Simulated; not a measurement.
```xyz
12
Lattice="3.879 0.000 0.000 -1.940 3.359 0.000 0.000 0.000 39.271" Properties=species:S:1:pos:R:3 subject="3-layer In2S2 (AB) in a perpendicular field" method="plane-wave DFT, PBE-D3(BJ), built-in PAW (and 1 further level or step)" program="unnamed code" settings_of_one_run="cutoff 420 eV, 12×12×1 k-mesh, smearing width 0.02585 eV, 3 layers, stack 3-layer In2S2 (AB), PAW set soft 2" cost="6 runs, 16 min in all on 4 threads of Intel Xeon at 2.50GHz (Skylake/Cascade Lake), shared host (the runs of this entry)" notes="The program’s warnings: xc potential rough in thin density. Semilocal functionals give gaps that are too small, and excitons are not included. Spin-orbit coupling is left out, which matters for the bands of elements this heavy." gap_without_field="1.14 eV" ionisation_energy_upper_face="5.95 eV" electron_affinity_upper_face="4.81 eV" equivalent_conductor_thickness_atoms_held="20.6 Å"
S     0.000    2.240    9.000
In    0.000    0.000   10.191
In    0.000    0.000   12.989
S     0.000    2.240   14.172
S     1.940    1.120   17.054
In    0.000    2.240   18.237
In    0.000    2.240   21.034
S     1.940    1.120   22.217
S     0.000    2.240   25.099
In    0.000    0.000   26.282
In    0.000    0.000   29.080
S     0.000    2.240   30.271
```

```xyz
8
Lattice="3.771 0.000 0.000 -1.885 3.266 0.000 0.000 0.000 30.758" Properties=species:S:1:pos:R:3 subject="Ga2Se2 bilayer (AB) in a perpendicular field" method="plane-wave DFT, PBE-D3(BJ), built-in PAW (and 1 further level or step)" program="unnamed code" settings_of_one_run="cutoff 420 eV, 12×12×1 k-mesh, smearing width 0.02585 eV, 2 layers, stack Ga2Se2 bilayer (AB), PAW set soft 2" cost="6 runs, 11 min in all on 4 threads of Intel Xeon at 2.50GHz (Skylake/Cascade Lake), shared host (the runs of this entry)" notes="The program’s warnings: xc potential rough in thin density. Semilocal functionals give gaps that are too small, and excitons are not included. Spin-orbit coupling is left out." gap_without_field="1.50 eV" ionisation_energy_upper_face="5.44 eV" electron_affinity_upper_face="3.93 eV" step_between_the_vacuum_levels="-0.0248 eV" equivalent_conductor_thickness_atoms_held="13.6 Å"
Se    0.000    2.177    9.000
Ga    0.000    0.000   10.181
Ga    0.000    0.000   12.626
Se    0.000    2.177   13.803
Se    1.885    1.089   16.954
Ga    0.000    2.177   18.133
Ga    0.000    2.177   20.577
Se    1.885    1.089   21.758
```

[Logs are printed without paths, hosts, clocks, repeated set-up lines and the standing remarks that a program may print on its own settings, such as how far it seeks lower states.]

[Hosts, paths, dates, database ids (printed as entryN), source tags and the programs' standing remarks are cut or masked in the printed files.]

[Maps of the electrostatic potential energy from the program leave out the sawtooth potential of an applied field or a dipole correction, so their vacuum need not be flat; planar profiles and work functions include it.]
